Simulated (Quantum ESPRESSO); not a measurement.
# Simulated XPS, UPS and emission spectra of Ta2N, part 3 of 13

Wanted: projected DOS of Ta2N, weighted into photoemission and X-ray emission spectra, at several levels of theory.

Quantum ESPRESSO 7.5; DFT, PBE, plane waves, ultrasoft GBRV pseudopotentials, scalar-relativistic (the session's first sound run).

So far. Step 2 (The base run: self-consistent run): The run ends at a pressure of -2.96 GPa, with forces up to 0.091 eV/Å.

## Step 4: Projected DOS and spectra

projwfc.x splits the states by atom and shell, which the spectra need, since each shell has its own cross section.

File projwfc.in:

```
&projwfc
  prefix = 'pes'
  outdir = './tmp'
  filpdos = 'pes'
  ngauss = 0
  degauss = 0.00735
  DeltaE = 0.05
  Emin = -10.43
  Emax = 31.57
/
```

Started as:

```sh
> OMP_NUM_THREADS=1 mpirun -n 4 projwfc.x -nk 4 -in projwfc.in > projwfc.out
```

Log:

```text
[banner, memory and clock lines left out]
Program PROJWFC v.7.5 starts

          URL

     ./tmp/pes.save/

     IMPORTANT: XC functional enforced from input :
     Exchange-correlation= PBE
                           (   1   4   3   4   0   0   0)
     Any further DFT definition will be discarded
     Please, verify this is what you really want

     G-vector sticks info

     negative rho (up, down):  9.937E-02 9.937E-02

     Gaussian broadening (read from input): ngauss,degauss=   0    0.007350

     Calling projwave ....

  Problem Sizes
  natomwfc =           30
  nbnd     =           26
  nkstot   =         1334
  npwx     =         1196
  nkb      =           58

     Atomic states used for projection
     (read from pseudopotential files):

     state #   1: atom   1 (Ta ), wfc  1 (l=0 m= 1)
     state #   2: atom   1 (Ta ), wfc  2 (l=1 m= 1)
     state #   3: atom   1 (Ta ), wfc  2 (l=1 m= 2)
     state #   4: atom   1 (Ta ), wfc  2 (l=1 m= 3)
     state #   5: atom   1 (Ta ), wfc  3 (l=2 m= 1)
     state #   6: atom   1 (Ta ), wfc  3 (l=2 m= 2)
     state #   7: atom   1 (Ta ), wfc  3 (l=2 m= 3)
     state #   8: atom   1 (Ta ), wfc  3 (l=2 m= 4)
     state #   9: atom   1 (Ta ), wfc  3 (l=2 m= 5)
     state #  10: atom   1 (Ta ), wfc  4 (l=0 m= 1)
     state #  11: atom   1 (Ta ), wfc  5 (l=1 m= 1)
     state #  12: atom   1 (Ta ), wfc  5 (l=1 m= 2)
     state #  13: atom   1 (Ta ), wfc  5 (l=1 m= 3)
     state #  14: atom   2 (Ta1), wfc  1 (l=0 m= 1)
     state #  15: atom   2 (Ta1), wfc  2 (l=1 m= 1)
     state #  16: atom   2 (Ta1), wfc  2 (l=1 m= 2)
     state #  17: atom   2 (Ta1), wfc  2 (l=1 m= 3)
     state #  18: atom   2 (Ta1), wfc  3 (l=2 m= 1)
     state #  19: atom   2 (Ta1), wfc  3 (l=2 m= 2)
     state #  20: atom   2 (Ta1), wfc  3 (l=2 m= 3)
     state #  21: atom   2 (Ta1), wfc  3 (l=2 m= 4)
     state #  22: atom   2 (Ta1), wfc  3 (l=2 m= 5)
     state #  23: atom   2 (Ta1), wfc  4 (l=0 m= 1)
     state #  24: atom   2 (Ta1), wfc  5 (l=1 m= 1)
     state #  25: atom   2 (Ta1), wfc  5 (l=1 m= 2)
     state #  26: atom   2 (Ta1), wfc  5 (l=1 m= 3)
     state #  27: atom   3 (N  ), wfc  1 (l=0 m= 1)
     state #  28: atom   3 (N  ), wfc  2 (l=1 m= 1)
     state #  29: atom   3 (N  ), wfc  2 (l=1 m= 2)
     state #  30: atom   3 (N  ), wfc  2 (l=1 m= 3)

 k =   0.0000000000  0.0000000000  0.0000000000
==== e(   1) =   -49.09827 eV ====
     psi = 0.469*[#   1]+0.469*[#  14]+0.031*[#  10]+0.031*[#  23]
    |psi|^2 = 1.000
==== e(   2) =   -49.02207 eV ====
     psi = 0.471*[#  14]+0.471*[#   1]+0.015*[#   5]+0.015*[#  18]+0.013*[#  28]
          +0.008*[#  10]+0.008*[#  23]
    |psi|^2 = 1.000
==== e(   3) =   -16.09467 eV ====
     psi = 0.471*[#   2]+0.471*[#  15]+0.023*[#  11]+0.023*[#  24]+0.011*[#  27]

    |psi|^2 = 1.000
==== e(   4) =   -15.38326 eV ====
     psi = 0.244*[#   3]+0.244*[#   4]+0.244*[#  16]+0.244*[#  17]+0.006*[#  12]
          +0.006*[#  13]+0.006*[#  25]+0.006*[#  26]
    |psi|^2 = 1.000
==== e(   5) =   -15.38326 eV ====
     psi = 0.244*[#   3]+0.244*[#   4]+0.244*[#  16]+0.244*[#  17]+0.006*[#  12]
          +0.006*[#  13]+0.006*[#  25]+0.006*[#  26]
    |psi|^2 = 1.000
==== e(   6) =   -15.25845 eV ====
     psi = 0.235*[#  16]+0.235*[#  17]+0.235*[#   3]+0.235*[#   4]+0.014*[#  12]
          +0.014*[#  13]+0.014*[#  25]+0.014*[#  26]+0.002*[#  29]+0.002*[#  30]

    |psi|^2 = 1.000
==== e(   7) =   -15.25845 eV ====
     psi = 0.235*[#  16]+0.235*[#  17]+0.235*[#   3]+0.235*[#   4]+0.014*[#  12]
          +0.014*[#  13]+0.014*[#  25]+0.014*[#  26]+0.002*[#  29]+0.002*[#  30]

    |psi|^2 = 1.000
==== e(   8) =   -15.14093 eV ====
     psi = 0.470*[#   2]+0.470*[#  15]+0.028*[#  11]+0.028*[#  24]+0.004*[#  28]

    |psi|^2 = 1.000
==== e(   9) =     2.17517 eV ====
     psi = 0.530*[#  27]+0.170*[#  10]+0.170*[#  23]+0.038*[#  11]+0.038*[#  24]
          +0.014*[#   1]+0.014*[#  14]+0.012*[#   2]+0.012*[#  15]
    |psi|^2 = 0.999
==== e(  10) =    11.19227 eV ====
     psi = 0.449*[#  28]+0.206*[#   5]+0.206*[#  18]+0.056*[#  10]+0.056*[#  23]
          +0.011*[#   1]+0.011*[#  14]
    |psi|^2 = 0.999
==== e(  11) =    13.54311 eV ====
     psi = 0.328*[#  29]+0.328*[#  30]+0.067*[#   8]+0.067*[#   9]+0.067*[#  21]
          +0.067*[#  22]+0.016*[#   6]+0.016*[#   7]+0.016*[#  19]+0.016*[#  20]
          +0.001*[#  12]+0.001*[#  13]+0.001*[#  25]+0.001*[#  26]
    |psi|^2 = 0.997
==== e(  12) =    13.54311 eV ====
     psi = 0.328*[#  29]+0.328*[#  30]+0.067*[#   8]+0.067*[#   9]+0.067*[#  21]
          +0.067*[#  22]+0.016*[#   6]+0.016*[#   7]+0.016*[#  19]+0.016*[#  20]
          +0.001*[#  12]+0.001*[#  13]+0.001*[#  25]+0.001*[#  26]
    |psi|^2 = 0.997
==== e(  13) =    14.60985 eV ====
     psi = 0.265*[#  10]+0.265*[#  23]+0.163*[#  27]+0.126*[#  11]+0.126*[#  24]
          +0.016*[#   1]+0.016*[#  14]+0.010*[#   2]+0.010*[#  15]
    |psi|^2 = 0.996
==== e(  14) =    18.93609 eV ====
     psi = 0.481*[#   5]+0.481*[#  18]+0.009*[#  11]+0.009*[#  24]+0.007*[#  27]

    |psi|^2 = 0.990
==== e(  15) =    19.35696 eV ====
     psi = 0.245*[#   8]+0.245*[#   9]+0.245*[#  21]+0.245*[#  22]+0.003*[#  12]
          +0.003*[#  13]+0.003*[#  25]+0.003*[#  26]
    |psi|^2 = 0.995
==== e(  16) =    19.35696 eV ====
     psi = 0.245*[#   8]+0.245*[#   9]+0.245*[#  21]+0.245*[#  22]+0.003*[#  12]
          +0.003*[#  13]+0.003*[#  25]+0.003*[#  26]
    |psi|^2 = 0.995
[...]
psi = 0.478*[#  28]+0.246*[#   5]+0.246*[#  18]
[...]
psi = 0.247*[#   6]+0.247*[#   7]+0.247*[#  19]+0.247*[#  20]
[...]
psi = 0.247*[#   6]+0.247*[#   7]+0.247*[#  19]+0.247*[#  20]
[...]
psi = 0.145*[#   8]+0.145*[#   9]+0.145*[#  21]+0.145*[#  22]+0.079*[#   6]
          +0.079*[#   7]+0.079*[#  19]+0.079*[#  20]+0.047*[#  29]+0.047*[#  30]

[...]
+0.079*[#   7]+0.079*[#  19]+0.079*[#  20]+0.047*[#  29]+0.047*[#  30]

[...]
+0.017*[#   5]+0.017*[#  18]+0.006*[#   2]+0.006*[#  15]
[...]
+0.116*[#  30]+0.036*[#   8]+0.036*[#   9]+0.036*[#  21]+0.036*[#  22]

[...]
+0.116*[#  30]+0.036*[#   8]+0.036*[#   9]+0.036*[#  21]+0.036*[#  22]

[...]
+0.016*[#   1]+0.016*[#  14]+0.004*[#  11]+0.004*[#  24]
[...]
+0.005*[#  18]+0.003*[#   2]+0.003*[#  15]+0.001*[#   1]+0.001*[#  14]

[...]
k =   0.0000000000  0.0000000000  0.0532676787
[...]
+0.016*[#  24]
[...]
+0.008*[#  10]+0.008*[#  23]+0.007*[#  11]+0.007*[#  24]
[...]
+0.003*[#  25]+0.003*[#  26]
[...]
+0.007*[#   7]+0.007*[#  19]+0.007*[#  20]+0.003*[#  12]+0.003*[#  13]
          +0.003*[#  25]+0.003*[#  26]
[...]
+0.002*[#  27]
[...]
+0.001*[#  12]+0.001*[#  13]+0.001*[#  25]+0.001*[#  26]
[...]
+0.001*[#  12]+0.001*[#  13]+0.001*[#  25]+0.001*[#  26]
[...]
+0.002*[#  14]
[...]
+0.018*[#   1]+0.018*[#  14]+0.013*[#  11]+0.013*[#  24]
[...]
+0.001*[#  14]
[...]
k =   0.0000000000  0.0000000000  0.1065353573
[...]
+0.010*[#  23]
[...]
+0.011*[#  18]+0.010*[#  28]+0.009*[#  10]+0.009*[#  23]
[...]
+0.002*[#  10]+0.002*[#  23]
[...]
+0.006*[#  13]+0.006*[#  25]+0.006*[#  26]
[...]
+0.006*[#  13]+0.006*[#  25]+0.006*[#  26]
[...]
+0.009*[#  23]+0.003*[#  28]
[...]
+0.017*[#   1]+0.017*[#  14]+0.013*[#   2]+0.013*[#  15]
[...]
+0.002*[#   2]+0.002*[#  15]
[...]
+0.009*[#   2]+0.009*[#  15]
[...]
+0.004*[#  10]+0.004*[#  23]+0.002*[#  27]
[...]
+0.005*[#  14]+0.001*[#  28]
[...]
+0.002*[#   5]+0.002*[#  18]
[...]
k =   0.0000000000  0.0000000000  0.1598030360
[...]
+0.002*[#  23]+0.002*[#  28]
[...]
+0.005*[#  10]+0.005*[#  23]
[...]
+0.007*[#  13]+0.007*[#  25]+0.007*[#  26]
[...]
+0.007*[#  13]+0.007*[#  25]+0.007*[#  26]
[...]
+0.002*[#  11]+0.002*[#  24]+0.002*[#  27]
[...]
+0.002*[#   2]+0.002*[#  15]
[...]
+0.009*[#   2]+0.009*[#  15]
[...]
+0.001*[#  15]
[...]
+0.006*[#  15]
[...]
k =   0.0000000000  0.0000000000  0.2130707146
[...]
+0.007*[#  10]+0.007*[#  23]+0.001*[#  28]
[...]
+0.002*[#  27]
[...]
+0.003*[#  15]
[...]
+0.044*[#   7]+0.044*[#  19]+0.044*[#  20]
[...]
+0.044*[#   7]+0.044*[#  19]+0.044*[#  20]
[...]
+0.001*[#  15]
[...]
k =   0.0000000000  0.0000000000  0.2663383933
[...]
+0.001*[#  18]
[...]
+0.002*[#  15]
[...]
k =   0.0000000000  0.0000000000 -0.3196060719
[...]
+0.001*[#  18]
[...]
+0.002*[#  15]
[...]
+0.013*[#  15]
[...]
+0.004*[#  15]
[...]
k =   0.0000000000  0.0481125224  0.0000000000
[...]
k =   0.0000000000  0.0481125224  0.0532676787
[...]
k =   0.0000000000  0.0481125224  0.1065353573
[...]
k =   0.0000000000  0.0481125224  0.1598030360
[...]
k =   0.0000000000  0.0481125224  0.2130707146
[...]
k =   0.0000000000  0.0481125224  0.2663383933
[...]
k =   0.0000000000  0.0481125224 -0.3196060719
[...]
k =   0.0000000000  0.0962250449  0.0000000000
[...]
+0.005*[#  13]+0.005*[#  25]+0.005*[#  26]
[...]
+0.002*[#  13]+0.002*[#  25]+0.002*[#  26]
[...]
+0.001*[#   7]+0.001*[#  19]+0.001*[#  20]
[...]
+0.040*[#  20]+
[... cut ...]
9]+0.123*[#  20]+0.088*[#   8]
[...]
+0.002*[#  17]+0.001*[#  10]+0.001*[#  23]
[...]
+0.006*[#  24]
[...]
k =  -0.2500000000 -0.5292377467  0.1065353573
[...]
+0.001*[#  27]
[...]
+0.002*[#  13]+0.002*[#  25]+0.002*[#  26]
[...]
+0.001*[#  24]
[...]
+0.004*[#   4]+0.004*[#  16]+0.004*[#  17]+0.002*[#  28]
[...]
+0.003*[#  16]+0.003*[#  17]+0.001*[#   1]+0.001*[#  14]
[...]
+0.004*[#  18]+0.001*[#  10]+0.001*[#  23]
[...]
+0.002*[#  17]+0.001*[#  10]+0.001*[#  23]
[...]
+0.002*[#   3]+0.002*[#   4]+0.002*[#  16]+0.002*[#  17]
[...]
+0.004*[#  26]
[...]
+0.004*[#  25]+0.004*[#  26]
[...]
+0.004*[#  25]+0.004*[#  26]
[...]
+0.002*[#  11]+0.002*[#  24]
[...]
+0.002*[#  26]
[...]
+0.002*[#  11]+0.002*[#  24]
[...]
+0.007*[#  18]+0.004*[#   1]+0.004*[#  14]+0.004*[#  28]
[...]
+0.008*[#  14]+0.002*[#  28]
[...]
+0.001*[#   9]+0.001*[#  21]+0.001*[#  22]+0.002*[#  28]
[...]
+0.001*[#  16]+0.001*[#  17]
[...]
k =  -0.2500000000 -0.5292377467  0.1598030360
[...]
+0.001*[#  20]
[...]
+0.001*[#  12]+0.001*[#  13]+0.001*[#  25]+0.001*[#  26]
[...]
psi = 0.215*[#  16]+0.215*[#  17]+0.214*[#   3]+0.214*[#   4]+0.050*[#   2]
[...]
|psi|^2 = 1.000
==== e(   4) =   -15.85517 eV ====
     psi = 0.181*[#   3]+0.181*[#   4]+0.181*[#  16]+0.181*[#  17]+0.119*[#  15]
[...]
+0.001*[#  18]
    |psi|^2 = 1.000
==== e(   5) =   -15.74368 eV ====
     psi = 0.197*[#  16]+0.197*[#  17]+0.197*[#   3]+0.197*[#   4]+0.088*[#   2]
[...]
+0.004*[#  21]+0.004*[#  22]+0.002*[#  27]+0.002*[#  28]
    |psi|^2 = 1.000
==== e(   6) =   -15.57972 eV ====
     psi = 0.221*[#   3]+0.221*[#   4]+0.221*[#  16]+0.221*[#  17]+0.039*[#   2]
[...]
+0.001*[#  29]+0.001*[#  30]
    |psi|^2 = 1.000
==== e(   7) =   -15.43356 eV ====
     psi = 0.312*[#  15]+0.312*[#   2]+0.086*[#   3]+0.086*[#   4]+0.086*[#  16]
[...]
+0.001*[#   7]+0.001*[#  19]+0.001*[#  20]
    |psi|^2 = 1.000
==== e(   8) =   -15.34177 eV ====
     psi = 0.359*[#   2]+0.358*[#  15]+0.063*[#   3]+0.063*[#   4]+0.063*[#  16]
          +0.063*[#  17]+0.009*[#  11]+0.009*[#  24]+0.002*[#  12]+0.002*[#  13]
          +0.002*[#  25]+0.002*[#  26]
    |psi|^2 = 1.000
==== e(   9) =     3.06844 eV ====
     psi = 0.646*[#  27]+0.038*[#   6]+0.038*[#   7]+0.038*[#  19]+0.038*[#  20]
          +0.021*[#  12]+0.021*[#  13]+0.021*[#  25]+0.021*[#  26]+0.020*[#   8]
          +0.020*[#   9]+0.020*[#  21]+0.020*[#  22]+0.007*[#   3]+0.007*[#   4]
          +0.007*[#  16]+0.007*[#  17]+0.002*[#  10]+0.002*[#  23]+0.001*[#  11]
          +0.001*[#  24]
    |psi|^2 = 0.999
==== e(  10) =    11.74395 eV ====
     psi = 0.268*[#  29]+0.268*[#  30]+0.044*[#   6]+0.044*[#   7]+0.044*[#  19]
          +0.044*[#  20]+0.039*[#  10]+0.039*[#  23]+0.026*[#   5]+0.026*[#  18]
          +0.013*[#   8]+0.013*[#   9]+0.013*[#  21]+0.013*[#  22]+0.012*[#  12]
          +0.012*[#  13]+0.012*[#  25]+0.012*[#  26]+0.010*[#  11]+0.010*[#  24]
          +0.006*[#   1]+0.006*[#  14]+0.004*[#   2]+0.004*[#  15]+0.003*[#   3]
          +0.003*[#   4]+0.003*[#  16]+0.003*[#  17]+0.001*[#  28]
    |psi|^2 = 0.999
==== e(  11) =    12.47108 eV ====
     psi = 0.288*[#  29]+0.288*[#  30]+0.064*[#   6]+0.064*[#   7]+0.064*
```

Run time: 7.1 s. Hardware: 4 MPI ranks of Arm Neoverse V2, shared host.

This step gave:

- zero of energy: Fermi level
- share of occupied states in no projected shell: 0.0023 of the occupied states in the window
- DOS at the Fermi level: 1.146 states/eV/cell

The DOS has structure finer than the step of the table below, so its rows give means over 2 eV, whole bins alone (the curve runs from -19.1 to 9.42 eV). Peaks (eV: height): total -16.6: 4.95, -6.5: 4.47, -2.8: 3.11, 3.3: 3.54; Ta 5d -2.8: 2.21, -1.9: 2.26, 1.8: 2.49, 3.3: 2.92; N 2p -7.9: 1.28, -6.5: 2.78, 1.8: 0.344; Ta 6p -16.6: 0.717, -2.7: 0.642, -1.9: 0.398, 6.0: 0.350; Ta 6s -17.1: 0.166, -8.0: 0.331, 7.7: 0.585, 9.0: 0.435.

Table of DOS by E, zero at the Fermi level; means over each step; values in states/eV/cell:

```
E (eV)    total    Ta 5d    N 2p   Ta 6p   Ta 6s     N 2s
   -18    0.149  0.00582  5.3e-5  0.0380  0.0259   0.0791
   -16    0.850    0.151  1.2e-4   0.148  0.0351    0.517
   -14        0        0       0       0       0        0
   -12        0        0       0       0       0        0
   -10  0.00117   1.8e-4  4.2e-4  2.3e-4  3.4e-4        0
    -8     1.31    0.359   0.656   0.128   0.154   0.0100
    -6     1.69    0.517    1.05  0.0890  0.0278  0.00292
    -4    0.959    0.637  0.0553   0.180  0.0720   0.0135
    -2     2.02     1.49   0.118   0.330  0.0593   0.0104
     0     1.36     1.19   0.108  0.0332  0.0109  0.00565
     2     2.39     1.99   0.235  0.0611  0.0408   0.0382
     4     2.74     2.17   0.199   0.107  0.0754    0.152
     6     1.47    0.844   0.220   0.211  0.0656   0.0928
     8     1.07    0.265  0.0915   0.242   0.407   0.0228
```

Simulated valence spectra by photon energy, shown to 13 eV, since a deeper line would dwarf them at some energies; the 100 % can be that line's tail at the edge; this run's widths, added to any smearing of the DOS itself: Gaussian 0.6 eV, Lorentzian 0.2 eV. The intensity by binding energy, zero at the Fermi level; values in % of the maximum within 13 eV:

```csv
binding energy (eV),21.2 eV,40.8 eV,400 eV,1486.7 eV,9251.7 eV
-1.0,1.66,1.32,1.88,1.83,1.76
-0.5,5.12,4.02,5.74,5.71,5.41
0.0,26.5,20.7,29.5,29.7,27.9
0.5,43.4,33.8,48.5,48.9,46.0
1.0,37.0,28.8,41.7,41.8,39.8
1.5,58.9,46.1,67.7,66.6,64.9
2.0,81.0,63.4,93.0,91.7,90.5
2.5,86.8,67.5,98.8,98.6,98.4
3.0,76.5,59.6,87.8,87.3,88.1
3.5,55.6,43.7,66.0,63.6,65.8
4.0,34.6,27.4,42.3,39.8,41.3
4.5,12.9,10.4,15.8,14.4,14.8
5.0,5.22,4.64,5.95,4.67,4.79
5.5,10.9,10.6,10.8,6.84,6.55
6.0,57.7,57.7,55.7,32.8,30.6
6.5,99.2,99.2,96.4,56.6,54.1
7.0,63.8,63.7,64.0,37.6,38.4
7.5,41.7,41.5,43.9,26.1,29.2
8.0,49.7,49.2,53.3,32.4,38.4
8.5,27.6,27.2,29.8,18.5,22.6
9.0,6.05,5.95,6.63,4.13,5.15
9.5,1.81,1.77,2.04,1.27,1.47
10.0,1.03,1.01,1.22,0.758,0.827
10.5,0.715,0.706,0.911,0.554,0.589
11.0,0.538,0.538,0.753,0.443,0.462
11.5,-,0.435,0.671,0.377,0.385
12.0,-,0.367,0.639,0.337,0.337
12.5,-,0.323,0.649,0.316,0.310
```

Maxima picked by a test of local sharpness, so broad peaks and shoulders can be missing; peaks within 0.45 eV of a curve's cut are left out. Valence peaks, by row:

```csv
photon energy (eV),binding energy (eV),height (% of the maximum within 13 eV),main shell,its share (%)
21.2,7.954,49.98,N 2p,51.25
21.2,6.454,100,N 2p,54.1
21.2,2.604,87.84,Ta 5d,94.49
21.2,0.4535,43.61,Ta 5d,95.77
40.8,16.65,28.18,N 2s,55.41
40.8,7.954,49.49,N 2p,62.31
40.8,6.454,100,N 2p,65.12
40.8,2.604,68.3,Ta 5d,92.36
40.8,0.4535,33.95,Ta 5d,93.48
400,16.65,181.4,N 2s,88.6
400,7.954,53.6,Ta 5d,49.87
400,6.454,97.03,Ta 5d,52.41
400,2.604,100,Ta 5d,92.67
400,0.4535,48.67,Ta 5d,95.82
1487,16.65,51.31,N 2s,59.24
1487,8.004,32.54,Ta 5d,86.05
1487,6.454,56.94,Ta 5d,93.47
1487,2.604,100,Ta 5d,96.98
1487,0.4535,49.13,Ta 5d,99.32
9252,16.65,41.25,Ta 5d,42.18
9252,8.004,38.6,Ta 5d,67.64
9252,6.504,54.35,Ta 5d,90.89
9252,2.654,100,Ta 5d,90.38
9252,0.4535,46.21,Ta 5d,98.46
```

[end of part 3 of 13]

[Logs are printed without paths, hosts, clocks, repeated set-up lines and the standing remarks that a program may print on its own settings, such as how far it seeks lower states.]

[Hosts, paths, dates, database ids (printed as entryN), source tags and the programs' standing remarks are cut or masked in the printed files.]

[Maps of the electrostatic potential energy from the unnamed code leave out the sawtooth potential of an applied field or a dipole correction, so their vacuum need not be flat; work functions include it.]

[Peak lists hold at most the 14 tallest peaks of each spectrum; further lines can be left out.]
